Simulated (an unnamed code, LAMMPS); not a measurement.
# Liquid (K,Li)2CO3 at 1100 K (102 atoms) in motion, part 3 of 3

Wanted: a short trajectory of liquid (K,Li)2CO3 at 1100 K (102 atoms) with its pair distributions.

unnamed code; Kohn-Sham DFT, PBE, PAW (set soft_2), plane waves.

The cell: 17 C, 51 O, 13 K and 21 Li. The starting topology of bonds comes from the classical model. Sampling is at Γ alone, for a cell whose shortest periodic width is 11 Å.

So far, density (g/cm³): step 5 (distances and neighbours late in the run) 1.85.

## Step 6: Single point at the last frame

The last frame is solved again with fuller output, to read the electronic structure of a thermally displaced geometry.

File input.yaml:

```yaml
crystal:
  lattice:
    - [11.45401, 0.0, 0.0]
    - [0.0, 11.45401, 0.0]
    - [0.0, 0.0, 11.45401]
  atoms:
    - { symbol: C, position: [0.69478, 0.1616, 0.62057] }
    - { symbol: O, position: [0.70277, 0.14147, 0.73231] }
    - { symbol: O, position: [0.58488, 0.13714, 0.57479] }
    - { symbol: O, position: [0.77422, 0.20327, 0.556] }
    - { symbol: C, position: [0.18125, 0.4782, 0.15474] }
    - { symbol: O, position: [0.27359, 0.41078, 0.14723] }
    - { symbol: O, position: [0.17478, 0.55558, 0.23593] }
    - { symbol: O, position: [0.09606, 0.45644, 0.08671] }
    - { symbol: C, position: [0.94249, 0.66125, 0.5042] }
    - { symbol: O, position: [0.05426, 0.67655, 0.46512] }
    - { symbol: O, position: [0.90616, 0.76732, 0.55985] }
    - { symbol: O, position: [0.88662, 0.56624, 0.5314] }
    - { symbol: C, position: [0.45538, 0.71351, 0.07567] }
    - { symbol: O, position: [0.39208, 0.61525, 0.05417] }
    - { symbol: O, position: [0.41106, 0.81141, 0.10944] }
    - { symbol: O, position: [0.57248, 0.69486, 0.06859] }
    - { symbol: C, position: [0.84654, 0.46297, 0.82013] }
    - { symbol: O, position: [0.81961, 0.39076, 0.74257] }
    - { symbol: O, position: [0.80116, 0.56994, 0.82127] }
    - { symbol: O, position: [0.91182, 0.41641, 0.91015] }
    - { symbol: C, position: [0.52188, 0.08314, 0.25901] }
    - { symbol: O, position: [0.56737, 0.97139, 0.23478] }
    - { symbol: O, position: [0.41171, 0.08489, 0.25954] }
    - { symbol: O, position: [0.59914, 0.1717, 0.30195] }
    - { symbol: C, position: [0.91565, 0.27559, 0.28622] }
    - { symbol: O, position: [0.9503, 0.35333, 0.36558] }
    - { symbol: O, position: [0.83598, 0.31649, 0.20966] }
    - { symbol: O, position: [0.9627, 0.1675, 0.27632] }
    - { symbol: C, position: [0.86667, 0.70286, 0.13841] }
    - { symbol: O, position: [0.96286, 0.66811, 0.09056] }
    - { symbol: O, position: [0.82028, 0.81237, 0.1132] }
    - { symbol: O, position: [0.80604, 0.62624, 0.21097] }
    - { symbol: C, position: [0.2629, 0.90667, 0.69239] }
    - { symbol: O, position: [0.18624, 0.84296, 0.62138] }
    - { symbol: O, position: [0.26213, 0.88688, 0.79856] }
    - { symbol: O, position: [0.35524, 0.97271, 0.63673] }
    - { symbol: C, position: [0.16912, 0.20221, 0.57331] }
    - { symbol: O, position: [0.20482, 0.23661, 0.46752] }
    - { symbol: O, position: [0.23473, 0.248, 0.65802] }
    - { symbol: O, position: [0.0921, 0.11686, 0.57563] }
    - { symbol: C, position: [0.59518, 0.50936, 0.47767] }
    - { symbol: O, position: [0.59834, 0.605, 0.41688] }
    - { symbol: O, position: [0.52313, 0.48842, 0.55645] }
    - { symbol: O, position: [0.67871, 0.42207, 0.45513] }
    - { symbol: C, position: [0.16503, 0.89672, 0.28365] }
    - { symbol: O, position: [0.20946, 0.78873, 0.29884] }
    - { symbol: O, position: [0.07261, 0.93416, 0.35588] }
    - { symbol: O, position: [0.20282, 0.95252, 0.1919] }
    - { symbol: C, position: [0.40422, 0.08132, 0.93396] }
    - { symbol: O, position: [0.45752, 0.01443, 0.00768] }
    - { symbol: O, position: [0.45825, 0.09824, 0.83783] }
    - { symbol: O, position: [0.29236, 0.13185, 0.94221] }
    - { symbol: C, position: [0.6526, 0.81649, 0.7214] }
    - { symbol: O, position: [0.74847, 0.86229, 0.76115] }
    - { symbol: O, position: [0.5492, 0.85249, 0.7771] }
    - { symbol: O, position: [0.63405, 0.75214, 0.63211] }
    - { symbol: C, position: [0.9668, 0.0656, 0.92813] }
    - { symbol: O, position: [0.90804, 0.1551, 0.93916] }
    - { symbol: O, position: [0.94126, 0.99407, 0.8191] }
    - { symbol: O, position: [0.03578, 0.02886, 0.00442] }
    - { symbol: C, position: [0.21644, 0.553, 0.74847] }
    - { symbol: O, position: [0.28601, 0.57358, 0.65181] }
    - { symbol: O, position: [0.25747, 0.46786, 0.82101] }
    - { symbol: O, position: [0.11342, 0.58917, 0.78895] }
    - { symbol: C, position: [0.62476, 0.3592, 0.94582] }
    - { symbol: O, position: [0.69876, 0.25951, 0.97581] }
    - { symbol: O, position: [0.5473, 0.33821, 0.88266] }
    - { symbol: O, position: [0.65415, 0.44366, 0.01615] }
    - { symbol: K, position: [0.71773, 0.78013, 0.33549] }
    - { symbol: K, position: [0.67917, 0.91096, 0.95987] }
    - { symbol: K, position: [0.5039, 0.60299, 0.78736] }
    - { symbol: K, position: [0.0527, 0.35745, 0.7748] }
    - { symbol: K, position: [0.31675, 0.04063, 0.42986] }
    - { symbol: K, position: [0.424, 0.35502, 0.67483] }
    - { symbol: K, position: [0.86346, 0.97774, 0.61794] }
    - { symbol: K, position: [0.15341, 0.44709, 0.48269] }
    - { symbol: K, position: [0.4177, 0.7302, 0.51719] }
    - { symbol: K, position: [0.17827, 0.21921, 0.15711] }
    [... 18 atom lines left out ...]
    - { symbol: Li, position: [0.29644, 0.69129, 0.20727] }
    - { symbol: Li, position: [0.81546, 0.33145, 0.05155] }
    - { symbol: Li, position: [0.42702, 0.8963, 0.86039] }
    - { symbol: Li, position: [0.18305, 0.02839, 0.03268] }
    - { symbol: Li, position: [0.78775, 0.64089, 0.64614] }
    - { symbol: Li, position: [0.59242, 0.18357, 0.86306] }
kpoints:
  mp_grid: { grid: [1, 1, 1] }
hamiltonian:
  xc: pbe
scf:
  occupations: { method: fermi_dirac, width: 0.025 }
output:
  forces: true
  stress: true
  populations: intrinsic
  dos:
    method: { smearing: { sigma: 0.1 } }
    de: 0.1
    projected: { site_lists: { C: [C], K: [K], Li: [Li], O: [O] } }
  eigenvalues: true
  write_density: true
  write_potential: true
  volumetric_format: npy
```

On the command line:

```bash
$ dft run input.yaml --threads 4 --pin off --max-ram 8192MiB --backend cpu --events-out ev --progress --plain --runs-dir out
```

Numbers of over 12 decimals in the logs are rounded to 6 here.

The log of the run:

```text
[...]
Crystal: 102 atoms, lattice volume = 1502.701 Å³
Basis set: ecut = 420 eV, 29423 PW (Γ), exchange–correlation on 160×160×160 points (8 copies of the dense FFT grid, shifted against one another)
Bands: 379, of which v1, the nominal top of the filled ones, is band 277 counted from 1 (276 counted from 0)
Symmetry: 1 space group operations
[...]
k-points: 1
[...]
SCF iter   1: F=—  HF=-57535.930197 eV  |F-HF|=—  |Δ(HF+E_count)|=         —  Δρ=3.42e-3  dr2=3.19e-1  ethr=1.77e-3  ⟨swp⟩=6.0  Hψ=1622  notcnv=0  defer=49
[...]
SCF iter  11: F=-57535.839908 eV  HF=-57535.839908 eV  |F-HF|=1.19e-8  |Δ(HF+E_count)|=   5.02e-8  Δρ=9.09e-7  dr2=1.41e-8  ethr=1.81e-11  ⟨swp⟩=19.0  Hψ=3177  notcnv=0
SCF 1 converged in 11 iterations: F = -57535.839908 eV  dr2 = 1.41e-8
[...]
SCF converged after 11 iterations
Free energy (F): -57535.839908 eV
[...]
Internal energy: -57535.839908 eV  (E = F + TS)
E sigma→0 (E₀):  -57535.839908 eV
Fermi energy:    4.513179 eV
[...]
--- Forces (eV/Å), atoms counted from 1 ---
  atom   1  C     -4.04317786    -0.85215977     1.38071865
  atom   2  O      0.53530954     0.49168040    -0.52103308
  atom   3  O      2.26844295     0.53359247     0.36752817
  atom   4  O      0.44513308     0.21848645    -0.38045122
  atom   5  C     -0.72717265    -1.10298042     0.28106132
  atom   6  O      0.80428967     0.50619435     0.03077124
  atom   7  O      0.78997467     0.74819244     0.36264078
  atom   8  O      0.23792565    -0.18255352    -0.19335831
  atom   9  C      1.17605495     3.61554780     4.33425204
  atom  10  O     -2.25504584    -1.87324590    -0.60030595
  atom  11  O      0.11454936    -3.38650344    -2.51784459
  atom  12  O      1.21888744     1.12218361    -1.81933797
  atom  13  C      2.28347078    -1.58736118    -0.29842203
  atom  14  O     -0.48789776     2.38564031     0.16374123
[...]
atom 101  Li     0.03055075     0.69920703     0.26802340
  atom 102  Li     0.51997132    -0.47025464    -0.37960926
  max |Σ_I F_I| component: 5.64e-5 eV/Å
--- Stress (GPa, compression-positive) ---
       -3.122035      -0.359424       0.272088
       -0.359420      -2.926495      -0.065569
        0.272085      -0.065569      -1.855629
  P = ⅓ Tr σ = -2.6347 GPa (-26.347 kbar)
--- Band table (eV) ---
[...]
--- intrinsic populations: 102 sites ---
  site symbol       q [e]
     0      C      3.4259
     1      O      6.6961
     2      O      6.7829
[...]
101     Li      2.2233
  spilling = 0.000000 (of n_electrons = 554.000000)
```

It took 22 s on 4 threads of Arm Neoverse V2, shared host; peak memory 1.9 GiB.

Numbers from this run:

| Quantity | Value |
| --- | --- |
| free energy | -57535.8399 eV |
| free energy per atom | -564.0769 eV/atom |
| SCF cycles | 11 |
| pressure | -2.635 GPa |
| r.m.s. force component | 1.593 eV/Å |
| longest force | 9.753 eV/Å |
| Fermi energy | 4.513 eV |
| gap (highest filled to lowest empty level) | 1.593 eV |

Length of the force by element:

| element | coordination | atoms | mean length of the force (eV/Å) | spread | least | most |
| --- | --- | --- | --- | --- | --- | --- |
| C | all | 17 | 3.88 | 2.04 | 1.34 | 9.75 |
| K | all | 13 | 0.758 | 0.358 | 0.192 | 1.41 |
| Li | all | 21 | 0.733 | 0.418 | 0.103 | 1.91 |
| O | all | 51 | 2.59 | 1.27 | 0.357 | 6.52 |

Intrinsic-atomic-orbital charges by element:

| element | coordination | atoms | mean charge (e) | spread | least | most |
| --- | --- | --- | --- | --- | --- | --- |
| C | all | 17 | 0.580 | 0.0245 | 0.545 | 0.620 |
| K | all | 13 | 0.859 | 0.012 | 0.841 | 0.878 |
| Li | all | 21 | 0.779 | 0.0159 | 0.753 | 0.814 |
| O | all | 51 | -0.733 | 0.0742 | -0.924 | -0.557 |

Density of states as counts of states in windows of 1 eV (from the Fermi level), total and the larger projections:

| from (eV) | to (eV) | total | O p | C p | Li s | K s | O s |
| --- | --- | --- | --- | --- | --- | --- | --- |
| -10 | -9 | 13.3 | 7.8 | 1.6 | 0.2 | 0.1 | 2.5 |
| -9 | -8 | 60.7 | 39.0 | 12.9 | 0.7 | 0.3 | 6.4 |
| -8 | -7 | 31.5 | 19.3 | 9.0 | 0.2 | 0.1 | 2.3 |
| -7 | -6 | 3.9 | 2.4 | 1.1 | 0.0 | 0.0 | 0.3 |
| -6 | -5 | 14.5 | 13.6 | 0.1 | 0.4 | 0.1 | 0.1 |
| -5 | -4 | 85.8 | 82.1 | 0.3 | 1.0 | 0.5 | 0.3 |
| -4 | -3 | 40.2 | 39.0 | 0.1 | 0.2 | 0.1 | 0.1 |
| -3 | -2 | 25.4 | 24.8 | 0.0 | 0.1 | 0.1 | 0.0 |
| -2 | -1 | 2.0 | 1.9 | 0.0 | 0.0 | 0.0 | 0.0 |
| -1 | 0 | 2.0 | 1.9 | 0.0 | 0.0 | 0.0 | 0.0 |
| 0 | 1 | 2.0 | 0.1 | 0.1 | 0.5 | 0.8 | 0.3 |
| 1 | 2 | 15.1 | 4.3 | 4.8 | 1.5 | 2.3 | 0.4 |
| 2 | 3 | 31.3 | 8.4 | 9.9 | 3.0 | 4.8 | 0.9 |
| 3 | 4 | 22.1 | 1.9 | 1.4 | 5.5 | 4.7 | 1.1 |
| 4 | 5 | 36.7 | 2.2 | 2.0 | 5.8 | 3.1 | 1.1 |

Between -26 and -10 eV lie 207 more states.

The stored curve holds about 486 of the 554 electrons; the rest, give or take the few that broadening carries across the Fermi level, lie in deeper levels below its range.

The levels nearest the highest filled one (over half full), pooled over k-points and spins:

| level less the highest filled one (eV) | occupation |
| --- | --- |
| -1.85 | 2 |
| -1.83 | 2 |
| -1.72 | 2 |
| -1.57 | 2 |
| -0.588 | 2 |
| 0 | 2 |
| 1.59 | 0 |
| 2.12 | 0 |
| 2.26 | 0 |
| 2.37 | 0 |
| 2.50 | 0 |
| 2.62 | 0 |

Electrostatic potential energy in the bc plane at fractional x = 0.169, with atoms of C and O and K and Li within 0.2 Å of it. With pseudopotentials it is smooth inside the atoms' cores, unlike the true potential.

Values in eV, 13 rows by 16 columns, each cell a mean:
```
  1   5   7   7   7   7   8   8   8   8   7   6   6   6   6   5
  8   8   8   8   7   6   7   8   8   7   7   6   6   7   8   8
  7   7   7   7   6   5   6   5  -3 -12   4   7   7   8   7   8
  6   6   6   7   6   5   5   4  -9 -10   4   6   7   7   5   6
  7   6   0  -9   0   6   5   5   4   4  -4 -10  -1 -28  -8   6
  7   5 -17 -39  -7   4  -2  -7   2   4  -4 -10   1 -13   1   7
  6   6   2 -22 -12   3 -26 -39 -10   4   5   5   5   3   4   6
  5   5   5  -2   0   5  -7 -16   0   6   7   8   7   5   4   5
  6   5   5   6   7   6   5   5   6   7   7   6  -8  -8 -19  -2
  6   6   3  -1   2   5   6   4 -22 -22   4   5 -10 -16 -35 -15
  4   5 -11 -35 -21   3   0 -28 -30 -11   5   5   6   5  -7 -27
 -1   1  -7 -26 -13   4   2 -19 -10   6   7   6   7   7   7   3
-24  -6   4   4   5   7   7   6   6   7   7   7   6   7   6  -2
```
Columns run along b (11.5 Å; values clipped at the 3rd and 97th percentile), rows up along c (11.5 Å). Atoms in or near the plane, at fractional coordinates: C at (0.48, 0.15), O at (0.56, 0.24), O at (0.84, 0.62), C at (0.20, 0.57), C at (0.90, 0.28), K at (0.45, 0.48), K at (0.22, 0.16), Li at (0.03, 0.03).

Valence density in the bc plane at fractional x = 0.169, with atoms of C and O and K and Li within 0.2 Å of it. It is the smooth field of the valence electrons, not physical close to the nuclei.

Values in e/Å³, 13 rows by 16 columns, each cell a mean:
```
0.1 0.1 0.0 0.0 0.0 0.0 0.0 0.0 0.0 0.0 0.0 0.0 0.0 0.0 0.0 0.0
0.0 0.0 0.0 0.0 0.0 0.0 0.1 0.1 0.1 0.2 0.1 0.0 0.0 0.0 0.1 0.0
0.0 0.0 0.0 0.0 0.0 0.1 0.1 0.3 0.7 1.6 0.4 0.0 0.0 0.1 0.2 0.1
0.0 0.0 0.0 0.2 0.2 0.1 0.1 0.1 0.7 1.0 0.2 0.0 0.1 0.2 0.2 0.1
0.0 0.1 0.4 0.9 0.7 0.1 0.0 0.0 0.1 0.1 0.4 1.0 0.7 3.9 1.4 0.1
0.1 0.4 1.1 1.6 0.6 0.1 0.4 0.7 0.2 0.0 0.3 0.9 0.4 1.9 0.7 0.1
0.0 0.1 0.4 2.3 1.6 0.3 2.1 3.6 0.9 0.1 0.1 0.0 0.0 0.1 0.1 0.0
0.0 0.0 0.2 1.0 0.8 0.1 0.7 1.3 0.3 0.0 0.0 0.1 0.1 0.1 0.1 0.1
0.1 0.0 0.0 0.0 0.0 0.0 0.0 0.1 0.2 0.2 0.0 0.2 1.4 1.1 0.9 0.4
0.2 0.0 0.1 0.3 0.1 0.0 0.0 0.3 3.0 3.1 0.3 0.3 1.4 1.3 1.7 1.3
0.6 0.1 0.9 3.2 1.7 0.1 0.3 1.2 2.4 1.7 0.2 0.0 0.1 0.1 1.2 3.0
0.3 0.1 0.6 2.2 1.1 0.1 0.4 1.3 0.7 0.1 0.0 0.0 0.0 0.0 0.1 0.3
3.4 0.5 0.0 0.1 0.0 0.0 0.1 0.3 0.1 0.0 0.0 0.0 0.0 0.0 0.0 0.1
```
Columns run along b (11.5 Å), rows up along c (11.5 Å). Atoms in or near the plane, at fractional coordinates: C at (0.48, 0.15), O at (0.56, 0.24), O at (0.84, 0.62), C at (0.20, 0.57), C at (0.90, 0.28), K at (0.45, 0.48), K at (0.22, 0.16), Li at (0.03, 0.03).

Mean intrinsic-atomic-orbital charges: C +0.58, K +0.86, Li +0.78, O -0.73 e.

A closer look about C65, which bears the longest force: 14 atoms, nearest first, numbered in the order of the input, with positions taken from that point.

| atom | x | y | z | distance (Å) | intrinsic-atomic-orbital charge (e) | Fx | Fy | Fz (eV/Å) |
| --- | --- | --- | --- | --- | --- | --- | --- | --- |
| C65 | 0.00 | 0.00 | 0.00 | 0.00 | 0.61 | 6.52 | -1.59 | 7.07 |
| O67 | -0.89 | -0.24 | -0.72 | 1.17 | -0.56 | -4.90 | 0.89 | -4.22 |
| O68 | 0.34 | 0.97 | 0.81 | 1.30 | -0.72 | -1.10 | 0.54 | -1.55 |
| O66 | 0.85 | -1.14 | 0.34 | 1.46 | -0.92 | -1.85 | 0.48 | -0.91 |
| Li102 | -0.37 | -2.01 | -0.95 | 2.25 | 0.78 | 0.52 | -0.47 | -0.38 |
| Li98 | 2.18 | -0.32 | 1.21 | 2.52 | 0.76 | 0.70 | 0.13 | -0.20 |
| Li90 | 2.14 | -1.30 | -1.14 | 2.75 | 0.76 | 0.13 | -0.60 | -0.27 |
| Li82 | 0.65 | 2.79 | 0.52 | 2.92 | 0.79 | 0.37 | -0.04 | 0.37 |
| Li89 | 0.41 | -1.81 | 2.52 | 3.13 | 0.81 | 0.99 | 0.60 | -0.81 |
| C17 | 2.54 | 1.19 | -1.44 | 3.15 | 0.60 | -0.84 | 1.25 | 3.20 |
| O18 | 2.23 | 0.36 | -2.33 | 3.25 | -0.67 | -0.26 | -1.03 | -2.10 |
| O20 | 3.29 | 0.66 | -0.41 | 3.38 | -0.80 | -2.16 | 2.23 | -0.40 |
| K81 | -1.56 | 1.41 | 2.70 | 3.42 | 0.87 | 0.91 | -0.52 | 0.92 |
| O19 | 2.02 | 2.41 | -1.43 | 3.46 | -0.70 | 0.93 | -1.26 | 0.24 |

## Step 7: What came out

```
mean temperature, second half                                : 1234 K
temperature swing, second half                               : 119.3 K
slope of the conserved energy against time, by least squares : -0.916 meV/atom/ps
free energy per atom                                         : -564.0769 eV/atom
pressure                                                     : -2.635 GPa
r.m.s. force component                                       : 1.593 eV/Å
gap (highest filled to lowest empty level)             : 1.593 eV
wall time of the 3 DFT runs                                  : 35 min
```

In words: Over the second half of 252 fs the temperature averages 1234 K with swings of 119 K r.m.s. The conserved energy stays within 0.83 meV/atom, peak to peak. The run spans 0.25 ps, too short for its means to be equilibrium values. Between filled and empty levels lie 1.59 eV (at Γ alone); a semilocal functional tends to put such gaps too low. In a disordered cell it changes from sample to sample and from frame to frame.

Caveats: The pressure of -2.6 GPa is that of one thermal frame at a volume set beforehand, without the kinetic term.

[Logs are printed without paths, hosts, clocks, repeated set-up lines and the standing remarks that a program may print on its own settings, such as how far it seeks lower states.]

[Hosts, paths, dates, database ids (printed as entryN), source tags and the programs' standing remarks are cut or masked in the printed files.]
